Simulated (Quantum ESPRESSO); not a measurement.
# MoSi2N4, 2 layers, AA stacking: a series in the field along the normal, part 2 of 4

What law, if any, do the results for MoSi2N4, 2 layers, AA stacking follow against the field along the normal?

Quantum ESPRESSO 7.5; plane-wave DFT, PBE, GBRV ultrasoft pseudopotentials.

So far. Step 2 (Relaxing cell and ions of the reference):  The last row is no step: it is a fresh SCF in the final cell with a new plane-wave basis, +4 meV from the row before.

**3. SCF with pw.x, 0 V/Å**

The self-consistent run of this member.

Level of this step: plane-wave DFT, PBE, GBRV ultrasoft pseudopotentials (Quantum ESPRESSO 7.5).

m0.scf.in

```
&control
  prefix = 'm0.scf'
  outdir = './out'
  pseudo_dir = './pseudo'
  calculation = 'scf'
  tprnfor = .true.
  tefield = .true.
  dipfield = .true.
/
&system
  ibrav = 0
  nat = 14
  ntyp = 3
  ecutwfc = 40
  ecutrho = 200
  occupations = 'smearing'
  smearing = 'fd'
  degauss = 0.002
  edir = 3
  emaxpos = 0.97
  eopreg = 0.04
  eamp = 0.0
  nbnd = 48
/
&electrons
  conv_thr = 1e-09
  mixing_beta = 0.4
  electron_maxstep = 120
  mixing_mode = 'plain'
/
ATOMIC_SPECIES
  N   14.0070  n_pbe_v1.2.uspp.F.UPF
  Si  28.0850  si_pbe_v1.uspp.F.UPF
  Mo  95.9500  mo_pbe_v1.uspp.F.UPF
CELL_PARAMETERS angstrom
  2.88647547400000 0.00000000000000 0.00000000000000
  -1.44323773700000 2.49976108800000 0.00000000000000
  0.00000000000000 0.00000000000000 33.92358123400000
ATOMIC_POSITIONS crystal
  N   0.000000000000 0.000000000000 0.240983146900
  Si  0.333333333300 0.666666666700 0.256424891600
  N   0.333333333300 0.666666666700 0.308056985300
  Mo  0.000000000000 0.000000000000 0.344981453300
  N   0.333333333300 0.666666666700 0.381911361400
  Si  0.333333333300 0.666666666700 0.433545434200
  N   0.000000000000 0.000000000000 0.448964141900
  N   0.000000000000 0.000000000000 0.551035858100
  Si  0.333333333300 0.666666666700 0.566454565800
  N   0.333333333300 0.666666666700 0.618088638600
  Mo  0.000000000000 0.000000000000 0.655018546700
  N   0.333333333300 0.666666666700 0.691943014700
  Si  0.333333333300 0.666666666700 0.743575108400
  N   0.000000000000 0.000000000000 0.759016853100
K_POINTS automatic
  12 12 1 0 0 0
```

On the command line:

```
OMP_NUM_THREADS=1 mpirun -n 4 pw.x -nk 4 -in m0.scf.in > m0.scf.out
```

What it wrote:

```text
[banner, memory and clock lines left out]
Program PWSCF v.7.5 starts
[citation notice left out]

[...]
bravais-lattice index     =            0
     lattice parameter (alat)  =       5.4546  a.u.
     unit-cell volume          =    1651.8274 (a.u.)^3
     number of atoms/cell      =           14
     number of atomic types    =            3
     number of electrons       =        84.00
     number of Kohn-Sham states=           48
     kinetic-energy cutoff     =      40.0000  Ry
     charge density cutoff     =     200.0000  Ry
     scf convergence threshold =      1.0E-09
     mixing beta               =       0.4000
     number of iterations used =            8  plain     mixing
     Exchange-correlation= SLA  PW   PBE  PBE
                           (   1   4   3   4   0   0   0)

[...]
PseudoPot. # 1 for N  read from file:
     ./pseudo/n_pbe_v1.2.uspp.F.UPF
     Pseudo is Ultrasoft + core correction, Zval =  5.0
     Generated by new atomic code, or converted to UPF format
     Using radial grid of  729 points,  4 beta functions with:
                l(1) =   0
                l(2) =   0
                l(3) =   1
                l(4) =   1
     Q(r) pseudized with  8 coefficients,  rinner =    0.900   0.900   0.900

     PseudoPot. # 2 for Si read from file:
     ./pseudo/si_pbe_v1.uspp.F.UPF
     Pseudo is Ultrasoft + core correction, Zval =  4.0
     Generated by new atomic code, or converted to UPF format
     Using radial grid of  899 points,  6 beta functions with:
                l(1) =   0
                l(2) =   0
                l(3) =   1
                l(4) =   1
                l(5) =   2
                l(6) =   2
     Q(r) pseudized with  8 coefficients,  rinner =    0.900   0.900   0.900
                                                       0.900   0.900

     PseudoPot. # 3 for Mo read from file:
     ./pseudo/mo_pbe_v1.uspp.F.UPF
     Pseudo is Ultrasoft + core correction, Zval = 14.0
     Generated by new atomic code, or converted to UPF format
     Using radial grid of  889 points,  6 beta functions with:
                l(1) =   0
                l(2) =   0
                l(3) =   1
                l(4) =   1
                l(5) =   2
                l(6) =   2
     Q(r) pseudized with  6 coefficients,  rinner =    1.000   1.000   1.000
                                                       1.000   1.000

     atomic species   valence    mass     pseudopotential
     N                 5.00    14.00700     N ( 1.00)
     Si                4.00    28.08500     Si( 1.00)
     Mo               14.00    95.95000     Mo( 1.00)

     No symmetry found

[...]
number of k points=    74  Fermi-Dirac smearing, width (Ry)=  0.0020
[...]
Dense  grid:    79117 G-vectors     FFT dimensions: (  25,  25, 300)

     Smooth grid:    56011 G-vectors     FFT dimensions: (  24,  24, 270)

     Initial potential from superposition of free atoms

     starting charge      83.9951, renormalised to      84.0000

     negative rho (up, down):  1.938E-03 0.000E+00

     Adding external electric field

     Computed dipole along edir(3) :
        Dipole                0.0000 Ry au,          0.0000 Debye
        Dipole field          0.0000 Ry au,

        Potential amp.       -0.0000 Ry
        Total length         61.5420 bohr

     Starting wfcs are   74 randomized atomic wfcs

     per-process dynamical memory:   177.7 Mb

     Self-consistent Calculation

     iteration #  1     ecut=    40.00 Ry     beta= 0.40
     Davidson diagonalization with overlap
     ethr =  1.00E-02,  avg # of iterations =  2.1

     negative rho (up, down):  1.935E-03 0.000E+00

     Adding external electric field

     Computed dipole along edir(3) :
        Dipole                0.0004 Ry au,          0.0011 Debye
        Dipole field          0.0000 Ry au,

        Potential amp.       -0.0004 Ry
        Total length         61.5420 bohr

     total energy              =    -478.15550601 Ry
     estimated scf accuracy    <       3.96601113 Ry

     iteration #  2     ecut=    40.00 Ry     beta= 0.40
[...]
negative rho (up, down):  2.076E-03 0.000E+00

[...]
Dipole               -0.0001 Ry au,         -0.0003 Debye
[...]
total energy              =    -478.83016158 Ry
     estimated scf accuracy    <       1.07881924 Ry

     iteration #  3     ecut=    40.00 Ry     beta= 0.40
[...]
negative rho (up, down):  2.131E-03 0.000E+00

[...]
Dipole                0.0004 Ry au,          0.0011 Debye
[...]
total energy              =    -479.08408256 Ry
     estimated scf accuracy    <       0.34434892 Ry

     iteration #  4     ecut=    40.00 Ry     beta= 0.40
[...]
negative rho (up, down):  2.261E-03 0.000E+00

[...]
Dipole               -0.0011 Ry au,         -0.0029 Debye
[...]
total energy              =    -479.12230024 Ry
     estimated scf accuracy    <       0.02476466 Ry

     iteration #  5     ecut=    40.00 Ry     beta= 0.40
[...]
negative rho (up, down):  2.337E-03 0.000E+00

[...]
Dipole                0.0031 Ry au,          0.0080 Debye
[...]
total energy              =    -479.12559507 Ry
     estimated scf accuracy    <       0.01104196 Ry

     iteration #  6     ecut=    40.00 Ry     beta= 0.40
[...]
negative rho (up, down):  2.349E-03 0.000E+00

[...]
Dipole               -0.0009 Ry au,         -0.0022 Debye
[...]
total energy              =    -479.12629992 Ry
     estimated scf accuracy    <       0.00355021 Ry

[...]
iteration # 12     ecut=    40.00 Ry     beta= 0.40
[...]
negative rho (up, down):  2.362E-03 0.000E+00

[...]
Dipole               -0.0000 Ry au,         -0.0001 Debye
[...]
total energy              =    -479.12679293 Ry
     estimated scf accuracy    <       0.00000042 Ry

     iteration # 13     ecut=    40.00 Ry     beta= 0.40
[...]
negative rho (up, down):  2.363E-03 0.000E+00

[...]
Dipole                0.0000 Ry au,          0.0000 Debye
[...]
total energy              =    -479.12679299 Ry
     estimated scf accuracy    <       0.00000002 Ry

     iteration # 14     ecut=    40.00 Ry     beta= 0.40
[...]
negative rho (up, down):  2.363E-03 0.000E+00

[...]
Dipole                0.0000 Ry au,          0.0000 Debye
[...]
total energy              =    -479.12679299 Ry
     estimated scf accuracy    <          4.9E-09 Ry

     iteration # 15     ecut=    40.00 Ry     beta= 0.40
[...]
negative rho (up, down):  2.363E-03 0.000E+00

[...]
Dipole               -0.0001 Ry au,         -0.0002 Debye
[...]
End of self-consistent calculation

          k = 0.0000 0.0000 0.0000 (  7209 PWs)   bands (ev):

   -56.5199 -56.5198 -30.6199 -30.6199 -30.2020 -30.2020 -30.2019 -30.2019
   -14.0729 -14.0527 -13.9782 -13.9622 -11.2610 -11.2523  -9.9237  -9.9138
    -3.8416  -3.8027  -1.3012  -1.1263   0.6317   0.7485   0.7485   0.7504
     0.7504   0.9656   0.9808   0.9808   0.9881   0.9881   1.1244   1.1244
     1.1293   1.1293   2.3414   2.3909   2.3909   2.3914   2.3914   2.6033
     4.6777   4.7323   7.6817   7.6817   7.6820   7.6820   7.9742   7.9743

          k = 0.0000 0.0962 0.0000 (  7181 PWs)   bands (ev):

   -56.5113 -56.5113 -30.6062 -30.6062 -30.2702 -30.2702 -30.2166 -30.2165
   -13.9568 -13.9364 -13.8664 -13.8506 -11.1604 -11.1519  -9.9112  -9.9018
    -3.7239  -3.6865  -1.3197  -1.1641   0.2589   0.3222   0.4258   0.4478
     0.7472   0.7520   0.7521   0.7791   0.8562   0.8599   0.8628   1.1135
     1.1489   1.1521   2.0620   2.1875   2.2462   2.2468   2.6402   2.7630
     4.6041   4.6380   7.4903   7.5324   7.6537   7.6540   7.8589   7.8856

[...]
the Fermi energy is     6.0842 ev

!    total energy              =    -479.12679299 Ry
     estimated scf accuracy    <          8.9E-10 Ry
     smearing contrib. (-TS)   =      -0.00000000 Ry
     internal energy E=F+TS    =    -479.12679299 Ry

     The total energy is F=E-TS. E is the sum of the following terms:
     one-electron contribution =   -6684.33349030 Ry
     hartree contribution      =    3369.39848598 Ry
     xc contribution           =    -100.34821881 Ry
     ewald contribution        =    2936.15643015 Ry
     electric field correction =       0.00000000 Ry

     convergence has been achieved in  15 iterations

     negative rho (up, down):  2.363E-03 0.000E+00

     Forces acting on atoms (cartesian axes, Ry/au):

     atom    1 type  1   force =    -0.00000001    0.00000000   -0.00264300
     atom    2 type  2   force =    -0.00000000    0.00000001   -0.00462165
     atom    3 type  1   force =    -0.00000000   -0.00000001   -0.00050806
     atom    4 type  3   force =     0.00000000   -0.00000003    0.00006368
     atom    5 type  1   force =    -0.00000001   -0.00000001    0.00043208
     atom    6 type  2   force =    -0.00000000    0.00000000    0.00202401
     atom    7 type  1   force =    -0.00000002   -0.00000003    0.00103876
     atom    8 type  1   force =    -0.00000000    0.00000001   -0.00103714
     atom    9 type  2   force =     0.00000000   -0.00000000   -0.00202470
     atom   10 type  1   force =     0.00000000    0.00000002   -0.00043100
     atom   11 type  3   force =     0.00000000    0.00000002   -0.00007036
     atom   12 type  1   force =     0.00000001    0.00000002    0.00050800
     atom   13 type  2   force =     0.00000000    0.00000000    0.00461711
     atom   14 type  1   force =     0.00000002    0.00000001    0.00265227

     Total force =     0.008243     Total SCF correction =     0.000188

[...]
```

Elapsed: 3.4 min, on 4 MPI ranks of Arm Neoverse V2, shared host; peak memory 1.1 GiB; 14 min of CPU time.

This step gave:

```
free energy                          : -6518.8521 eV
Fermi energy                         : 6.084 eV
dipole along the normal              : -4.16e-5 e·Å
valence top, on the run's zero       : 4.732 eV
conduction bottom, on the run's zero : 6.736 eV
gap by band count                    : 2.004 eV
```

**4. Potential by pp.x, 0 V/Å**

plot_num = 11 writes the bare and Hartree potential, from which vacuum levels or, in a crystal, the mean potential are read.

m0.pot.in

```
&inputpp
  prefix = 'm0.scf'
  outdir = './out'
  filplot = 'm0.pot.dat'
  plot_num = 11
/
```

On the command line:

```
OMP_NUM_THREADS=1 mpirun -n 4 pp.x -in m0.pot.in > m0.pot.out
```

What it wrote:

```text
[banner, memory and clock lines left out]
Program POST-PROC v.7.5 starts

          URL

     ./out/m0.scf.save/

     IMPORTANT: XC functional enforced from input :
     Exchange-correlation= PBE
                           (   1   4   3   4   0   0   0)
     Any further DFT definition will be discarded
     Please, verify this is what you really want

     negative rho (up, down):  2.363E-03 0.000E+00

     Adding external electric field

     Computed dipole along edir(3) :
        Dipole               -0.0001 Ry au,         -0.0002 Debye
        Dipole field         -0.0000 Ry au,

        Potential amp.        0.0001 Ry
        Total length         61.5420 bohr

     Calling punch_plot, plot_num =  11

     Adding external electric field

     Computed dipole along edir(3) :
        Dipole               -0.0001 Ry au,         -0.0002 Debye
        Dipole field         -0.0000 Ry au,

        Potential amp.        0.0001 Ry
        Total length         61.5420 bohr

     Writing data to file  m0.pot.dat
     Message from routine chdens:
     namelist plot not found or invalid, exiting
```

Run time: 0.98 s. Hardware: 4 MPI ranks; peak memory 0.1 GiB.

This step gave:

| Quantity | Value |
| --- | --- |
| slope of the potential above | -1.54e-6 eV/Å |
| upper vacuum line continued to the top atoms, over the valence top | 5.515 eV |
| slope of the potential below | -2.35e-6 eV/Å |
| lower vacuum line continued to the bottom atoms, over the valence top | 5.514 eV |
| vacuum level at the upper face over the valence top of the mesh | 5.515 eV |
| vacuum level at the lower face over the valence top of the mesh | 5.514 eV |

The potential energy, planar mean oscillates, so the rows of the table below give means over windows of 3.56 Å about each position, cut where the curve ends. Its maxima inside the range that stand out by 2 % of the span (Å: eV): 9.8: 0.0401, 10.9: -8.05, 12.6: -8.04, 13.6: 0.0441, 17.0: 5.19, 20.4: 0.0442, 21.4: -8.04, 23.1: -8.04, 24.1: 0.0411. Its minima: 8.4: -21.4, 10.5: -10.3, 11.6: -33.6, 12.9: -10.3, 15.0: -21.5, 18.9: -21.5, 21.0: -10.3, 22.3: -33.6, 23.4: -10.3, 25.6: -21.4.

Electrostatic potential energy of an electron, with the sawtooth; zero at the highest filled level of the SCF mesh. Table of potential energy, planar mean by z; means over each step:

```tsv
z (Å)	potential energy, planar mean (eV)
1.78	5.51
5.34	5.41
8.90	-8.08
12.46	-12.8
16.02	-4.00
19.58	-8.66
23.14	-12.9
26.70	-3.01
30.26	5.51
```

(Part 2 of 4 ends here.)

[Logs are printed without paths, hosts, clocks, repeated set-up lines and the standing remarks that a program may print on its own settings, such as how far it seeks lower states.]

[Hosts, paths, dates, database ids (printed as entryN), source tags and the programs' standing remarks are cut or masked in the printed files.]

[Maps of the electrostatic potential energy from the unnamed code leave out the sawtooth potential of an applied field or a dipole correction, so their vacuum need not be flat; planar profiles and work functions include it.]
